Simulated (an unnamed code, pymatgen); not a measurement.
**From a powder pattern to the unit cell**

A single-phase powder gives the lines below with Co Kα (mean) X-rays, λ = 1.79026 Å. It contains Cu, S and Li.

The pattern is calculated, not measured: kinematic powder X-ray diffraction, neutral independent atoms without anomalous dispersion, Lorentz-polarisation factor of an unpolarised beam without monochromator (pymatgen; no thermal factor). Listed are lines of intensity 1 or more between 10° and 150°.

| 2θ (°) | I |
| --- | --- |
| 21.591 | 4.9 |
| 30.721 | 53.4 |
| 37.862 | 27.1 |
| 44.001 | 100.0 |
| 49.522 | 3.0 |
| 54.620 | 19.9 |
| 63.982 | 62.6 |
| 68.378 | 1.4 |
| 72.643 | 8.2 |
| 76.812 | 10.5 |
| 80.910 | 21.2 |
| 88.989 | 9.9 |
| 97.048 | 11.3 |
| 105.250 | 6.2 |
| 109.463 | 5.2 |
| 113.789 | 43.0 |
| 122.936 | 4.5 |
| 133.160 | 53.9 |
| 145.525 | 21.0 |

Find the lattice, the cell and the symmetry.

Take 1/d² = (2 sin θ/λ)² for each line. The values are whole multiples N of one number, 0.043786 Å⁻², so the metric is cubic with N = h² + k² + l².

| 2θ (°) | 1/d² (Å⁻²) | N | hkl | a = d√N (Å) |
| --- | --- | --- | --- | --- |
| 21.591 | 0.04378 | 1 | 100 | 4.7790 |
| 30.721 | 0.08757 | 2 | 110 | 4.7790 |
| 37.862 | 0.13136 | 3 | 111 | 4.7789 |
| 44.001 | 0.17514 | 4 | 200 | 4.7789 |
| 49.522 | 0.21893 | 5 | 210 | 4.7789 |
| 54.620 | 0.26271 | 6 | 211 | 4.7790 |
| 63.982 | 0.35029 | 8 | 220 | 4.7789 |
| 68.378 | 0.39408 | 9 | 221, 300 | 4.7789 |
| 72.643 | 0.43786 | 10 | 310 | 4.7790 |
| 76.812 | 0.48165 | 11 | 311 | 4.7789 |
| 80.910 | 0.52543 | 12 | 222 | 4.7789 |
| 88.989 | 0.61301 | 14 | 321 | 4.7789 |
| 97.048 | 0.70059 | 16 | 400 | 4.7789 |
| 105.250 | 0.78816 | 18 | 411, 330 | 4.7789 |
| 109.463 | 0.83194 | 19 | 331 | 4.7789 |
| 113.789 | 0.87573 | 20 | 420 | 4.7789 |
| 122.936 | 0.96330 | 22 | 332 | 4.7789 |
| 133.160 | 1.05087 | 24 | 422 | 4.7789 |
| 145.525 | 1.13844 | 26 | 431, 510 | 4.7789 |

Cell: a = 4.7789 Å; volume 109.1 Å³.

In the true structure no condition holds for general hkl: the lattice is primitive. The space group sets no further condition on zones or rows. Absences alone leave P23, Pm-3, P432, P-43m and Pm-3m; intensities must choose among them.

The lines alone don't give the cell's content. In the model, 1 formula unit of LiCu3S3 fills the cell, 15.6 Å³ a site, density 4.47 g/cm³.

The pattern was computed from this structure, LiCu3S3, Pm-3m (no. 221):

| site | atom | x | y | z |
| --- | --- | --- | --- | --- |
| 3d | Cu | 1/2 | 0 | 0 |
| 3c | S | 0 | 1/2 | 1/2 |
| 1b | Li | 1/2 | 1/2 | 1/2 |

A made-up structure: cell and coordinates come from a PBE relaxation of a made-up starting structure.

Measured cost of the runs behind these results (LiCu3S3), all on 4 threads of Arm Neoverse V2, shared host:

| program | run | level | atoms | k-mesh | cutoff | wall time |
| --- | --- | --- | --- | --- | --- | --- |
| pymatgen | X-ray powder pattern | – | – | – | – | 1.3 s |
| unnamed code | cell relaxation | PBE, spin-polarised | 7 | 6×6×6 | 420 eV | 17 s |

[A formula made up here can match a known compound.]
